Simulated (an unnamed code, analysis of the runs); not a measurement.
# linear Se chain: one bond drawn out, part 4 of 4

How fast does the current decay across a gap in a linear Se chain?

unnamed code; DFT PBE, plane waves, PAW; relaxation of a chain's period (the session's first sound run).

So far, conductance of the junction (G₀): step 4 (the open system, stretch of the bond -0.2 Å) 2.93; step 9 (stretch of the bond 1.8 Å) 0.155; step 11 (stretch of the bond 2.5 Å) 0.0244; step 12 (stretch of the bond 3.3 Å) 0.00292; step 13 (stretch of the bond 4.2 Å) 2.7e-4.

## 14. Side by side

Times are for 4 threads of Intel Xeon Platinum 8488C (Sapphire Rapids), shared host. Results by setting:

```tsv
no.	stretch of the bond (Å)	conductance at 300 K (G₀)	time	memory (GiB)
1	-0.2	2.927	25 s	3.2
2	0.3	2.795	25 s	3.2
3	0.7	1.891	29 s	3.2
4	1.2	0.7036	26 s	3.3
5	1.8	0.1550	29 s	3.4
6	2.5	0.02435	29 s	3.4
7	3.3	0.002925	29 s	3.5
8	4.2	2.70e-4	32 s	3.6
```

The runs together. Table of transmission by energy, zero at the Fermi level:

```tsv
energy (eV)	-0.2	0.3	1.2	1.8	3.3	4.2
-2.0000	2.75	2.03	0.200	0.0376	4.9e-4	3.5e-5
-1.7550	2.78	2.21	0.229	0.0439	6.1e-4	4.5e-5
-1.5100	2.80	2.32	0.259	0.0505	7.4e-4	5.7e-5
-1.2650	2.82	2.41	0.288	0.0573	9.0e-4	7.2e-5
-0.9850	2.85	2.52	0.333	0.0676	0.00113	9.4e-5
-0.7400	2.87	2.59	0.384	0.0793	0.00139	1.2e-4
-0.4950	2.89	2.66	0.444	0.0927	0.00170	1.5e-4
-0.2500	2.91	2.73	0.538	0.114	0.00214	2.0e-4
-0.0050	2.93	2.80	0.702	0.154	0.00291	2.7e-4
0.1350	2.93	2.81	0.770	0.174	0.00335	3.1e-4
0.1700	2.93	2.81	0.772	0.175	0.00340	3.2e-4
0.2400	2.93	2.80	0.748	0.169	0.00339	3.3e-4
0.4850	2.89	2.67	0.511	0.117	0.00300	3.3e-4
0.7650	2.78	2.43	0.402	0.104	0.00331	4.0e-4
0.8350	2.75	2.48	0.463	0.131	0.00450	5.2e-4
0.8700	2.74	2.54	0.658	0.0824	0.00315	4.1e-4
1.0100	0.952	0.900	0.275	0.0856	0.00348	4.7e-4
1.2550	0.951	0.900	0.283	0.0919	0.00417	5.9e-4
1.5000	0.950	0.900	0.292	0.0991	0.00505	7.6e-4
1.7450	0.949	0.900	0.301	0.107	0.00617	1.0e-3
```

## 15. The trend

This step: exponential fit of the tunnelling conductance (analysis of the runs above).

A straight line through the logarithm tests for exponential decay.

The conductance of the junction by stretch of one bond:

```tsv
stretch of one bond (Å)	conductance of the junction (G₀)
1.800	0.155
2.500	0.0244
3.300	0.00292
4.200	2.7e-4
```

Least-squares line through the logarithm of the conductance of the junction (ln values against stretch of one bond). The fit:

```tsv
slope	intercept	r.m.s. residual	points
-2.647	2.901	7.10e-4	4
```

By hand, from the two widest gaps: β = ln(0.00292 / 2.7e-4) / 0.9 Å = 2.65 per Å. With G ∝ exp(−2κd), κ = 1.323 Å⁻¹, and a flat barrier of ħ²κ²/2m = 3.81 eV·Å² × κ² = 6.67 eV would give it.

## 16. The same system on other settings

This step: DFT PBE, plane waves, PAW; transmission of a junction in a chain; changed: scf.algorithm = "direct_min", hamiltonian.pseudopotentials = {"kind": "nc"} (unnamed code).

The atoms of the transmission run (1.2 Å) are kept and the input is varied, to see whether the result depends on it.

input.yaml

```yaml
crystal:
  lattice:
    - [7.5, 0.0, 0.0]
    - [0.0, 7.5, 0.0]
    - [0.0, 0.0, 32.0347356106]
  atoms:
    - { symbol: Se, position: [0.5, 0.5, 0.0] }
    - { symbol: Se, position: [0.5, 0.5, 0.074041589] }
    - { symbol: Se, position: [0.5, 0.5, 0.148083179] }
    - { symbol: Se, position: [0.5, 0.5, 0.222124768] }
    - { symbol: Se, position: [0.5, 0.5, 0.296166357] }
    - { symbol: Se, position: [0.5, 0.5, 0.370207947] }
    - { symbol: Se, position: [0.5, 0.5, 0.481708874] }
    - { symbol: Se, position: [0.5, 0.5, 0.555750464] }
    - { symbol: Se, position: [0.5, 0.5, 0.629792053] }
    - { symbol: Se, position: [0.5, 0.5, 0.703833643] }
    - { symbol: Se, position: [0.5, 0.5, 0.777875232] }
    - { symbol: Se, position: [0.5, 0.5, 0.851916821] }
    - { symbol: Se, position: [0.5, 0.5, 0.925958411] }
kpoints:
  mp_grid: { grid: [1, 1, 4] }
scf:
  occupations: { method: fermi_dirac, width: 0.05 }
  algorithm: direct_min
hamiltonian:
  xc: pbe
  pseudopotentials: { kind: nc }
output:
  transmission:
    e_range: [-2, 2]
    de: 0.035
    kmesh: [1, 1]
    reduced_basis: true
    leads: [[12, 0]]
  dos: { projected: true, e_range: [-4, 3] }
  write_potential: true
  write_density: true
  volumetric_format: npy
```

Command:

```sh
$ dft run input.yaml --threads 4 --pin off --max-ram 8192MiB --backend cpu --events-out ev --progress --plain --runs-dir out
```

Numbers of over 12 decimals in the logs are rounded to 6 here.

Log:

```text
Engine: dft, x86_64-unknown-linux-gnu
Pseudopotentials: kind: nc
Pseudopotential: Se, nc, valence charge 16, recommended cutoff 1170.089609 eV (normal), Se.nc.paw
Functional definition: PBE
  parameter kappa = 0.804
  parameter beta = 0.066725
  exchange = pbe_x(kappa = kappa, mu = beta*pi^2/3)
  correlation = pbe_c(beta = beta)
Error: memory limit exceeded: the `scf loop` phase needs 8.60 GiB against the run's memory maximum of 8.00 GiB; largest carriers: free-energy minimisation 3.42 GiB, eigensolver slots 1.06 GiB, wavefunctions 0.91 GiB, iteration grids 0.67 GiB, projector tables 0.57 GiB; wavefunction blocks cannot be spilled: direct minimisation (scf.algorithm: direct_min) keeps further sets of wavefunction blocks in memory
with nothing else changed it takes a maximum of at least 8.60 GiB, with nothing to spare, and 9.46 GiB leaves up to a tenth: --max-ram 9.46GiB where that set the maximum, else more of the term that did, and with no share typed, where 9.46 GiB is over 0.88 of the host's memory or its container's limit, a share of 0.88 or more that holds the maximum too (--max-ram-frac F), where one does; The budget is ten elevenths of [...]
```

Elapsed: 1.1 s, on 4 threads of Intel Xeon Platinum 8488C (Sapphire Rapids), shared host; peak memory 0.58 GiB.

The program refused the input before any cycle.

The program's message: “Error: memory limit exceeded: the `scf loop` phase needs 8.60 GiB against the run's memory maximum of 8.00 GiB; largest carriers: free-energy minimisation 3.42 GiB, eigensolver slots 1.06 GiB, wavefun …”

## 17. A repeat with changed settings: scf.mixing.preconditioner = "kerker_dos"

This step: DFT PBE, plane waves, PAW; transmission of a junction in a chain; changed: scf.mixing.preconditioner = "kerker_dos" (unnamed code).

The atoms of the transmission run (1.2 Å) are kept and the input is varied, to see whether the result depends on it.

Changes to input.yaml since step 16:

```diff
@@ -23,6 +23,5 @@
   occupations: { method: fermi_dirac, width: 0.05 }
-  algorithm: direct_min
+  mixing: { preconditioner: kerker_dos }
 hamiltonian:
   xc: pbe
-  pseudopotentials: { kind: nc }
 output:
```

Log:

```text
[...]
Crystal: 13 atoms, lattice volume = 1801.954 Å³
Basis set: ecut = 420 eV, 35315 PW (Γ)
Bands: 125, of which v1, the nominal top of the filled ones, is band 104 counted from 1 (103 counted from 0)
Symmetry: 16 space group operations
[...]
k-points: 3 of 4
[...]
SCF iter   1: F=—  HF=-71089.982722 eV  |F-HF|=—  |Δ(HF+E_count)|=         —  Δρ=4.65e-3  dr2=4.58e0  ethr=1.77e-3  ⟨swp⟩=6.0  Hψ=1242  notcnv=0  defer=8
[...]
SCF iter  20: F=-71089.812609 eV  HF=-71089.812607 eV  |F-HF|=1.76e-6  |Δ(HF+E_count)|=   2.58e-6  Δρ=6.65e-7  dr2=8.30e-8  ethr=4.81e-11  ⟨swp⟩=11.0  Hψ=1267  notcnv=0
SCF 1 converged in 20 iterations: F = -71089.812609 eV  dr2 = 8.30e-8
[...]
transmission: 40 of 240 steps passed
transmission: 80 of 240 steps passed
[...]
transmission: 240 of 240 steps passed
[...]
SCF converged after 20 iterations
Free energy (F): -71089.812609 eV
[...]
Internal energy: -71089.710502 eV  (E = F + TS)
E sigma→0 (E₀):  -71089.761555 eV
Entropy (-TS):   -0.102107 eV (-7.854 meV/atom)
Fermi energy:    -3.131622 eV
[...]
--- Band table (eV) ---
  k-point 0: bands = [... 100 lower, -3.7394, -3.7394, -3.1765, -3.1765, -2.9237, -2.9237, -2.7786, -2.4738, ... 17 higher]
  k-point 1: bands = [... 100 lower, -3.6937, -3.6937, -3.2391, -3.2391, -3.0052, -2.8649, -2.8649, -2.5048, ... 17 higher]
  k-point 2: bands = [... 100 lower, -3.6454, -3.6454, -3.2970, -3.2970, -3.2245, -2.8118, -2.8118, -2.5395, ... 17 higher]
--- Transmission ---
  basis      : 497 plane waves across, 40 finite elements along
  points     : 1, standing for a mesh of 1 x 1
[...]
filled         : 60.2 meV over the level at which it is neutral
    channels       : 3.000000e0 a spin
[...]
junction   : crystal 0 to crystal 0, -1.88 to 27.78 Å
    transmission   : 7.020087e-1 a spin
[...]
conductance    : 9.6927e13 S/m² at 300 K (9.6974e13 on every other energy)
[...]
resistance     : 7.8972e-3 Ω µm² beyond half of each lead's own
```

The job ended after 31 s (4 threads; peak memory 3.3 GiB).

Numbers from this step:

- energy at zero smearing: -71089.7616 eV
- transmission at the energy nearest the Fermi level, one spin: 0.7020
- step of the lead's Hamiltonian: 64.7 meV
- conductance of the junction: 0.7037 G₀

Table of transmission, one spin by energy, zero at the Fermi level:

```tsv
energy (eV)	transmission, one spin
-2.00	0.200
-1.90	0.212
-1.79	0.225
-1.69	0.238
-1.58	0.251
-1.48	0.263
-1.37	0.275
-1.23	0.293
-1.12	0.308
-1.02	0.327
-0.92	0.347
-0.81	0.369
-0.70	0.392
-0.60	0.417
-0.49	0.444
-0.39	0.477
-0.28	0.520
-0.18	0.578
-0.07	0.651
-0.01	0.702
0.07	0.746
0.17	0.772
0.28	0.723
0.38	0.619
0.48	0.511
0.59	0.436
0.69	0.400
0.80	0.418
0.87	0.658
0.91	0.271
1.01	0.275
1.11	0.278
1.22	0.281
1.36	0.286
1.47	0.290
1.57	0.294
1.68	0.298
1.78	0.302
1.89	0.307
1.99	0.311
```

It took 31 s against 26 s for the run it varies, and the conductance is 0.704 G₀ against 0.704 G₀.

The transmission at the energy nearest the Fermi level, one spin, channels at the energy nearest the Fermi level, one spin, step of the lead's Hamiltonian and conductance of the lead as this run defines it stay within 0.2 % plus 0.001 of the run it varies.

## 18. Results

| Quantity | Value |
| --- | --- |
| conductance, bond stretched by -0.2 Å | 2.93 G₀ |
| conductance, bond stretched by 0.3 Å | 2.80 G₀ |
| conductance, bond stretched by 0.7 Å | 1.89 G₀ |
| conductance, bond stretched by 1.2 Å | 0.704 G₀ |
| conductance, bond stretched by 1.8 Å | 0.155 G₀ |
| conductance, bond stretched by 2.5 Å | 0.0244 G₀ |
| conductance, bond stretched by 3.3 Å | 0.00292 G₀ |
| conductance, bond stretched by 4.2 Å | 2.7e-4 G₀ |
| mean slope of −ln G over the 4 widest gaps | 2.65 per Å, one decade in 0.87 Å |

What this shows: The conductance falls from 2.93 G₀ to 2.7e-4 G₀ as the bond goes from -0.2 to 4.2 Å of stretch. If the last points tunnel through a flat barrier, the slope of 2.65 per Å, fitted over the 4 widest gaps, answers to an apparent barrier of 6.7 eV; this is no work function, since the chain's confinement and orbital character enter. The other bonds were kept at the relaxed length, so the jump to contact of a real chain is absent. Transport is coherent and elastic here: the atoms are frozen, so scattering by vibrations plays no part. In 7 runs the program finds the step of the lead's Hamiltonian too large, so longer leads may change the transmission. One term of the program's error estimate for a conductance, of a junction or of the perfect wire, reaches 22 % in this session. The lead's cell of one atom keeps the chain straight and evenly spaced; a zigzag or dimerised form may lie lower.

[Logs are printed without paths, hosts, clocks, repeated set-up lines and the standing remarks that a program may print on its own settings, such as how far it seeks lower states.]

[Hosts, paths, dates, database ids (printed as entryN), source tags and the programs' standing remarks are cut or masked in the printed files.]
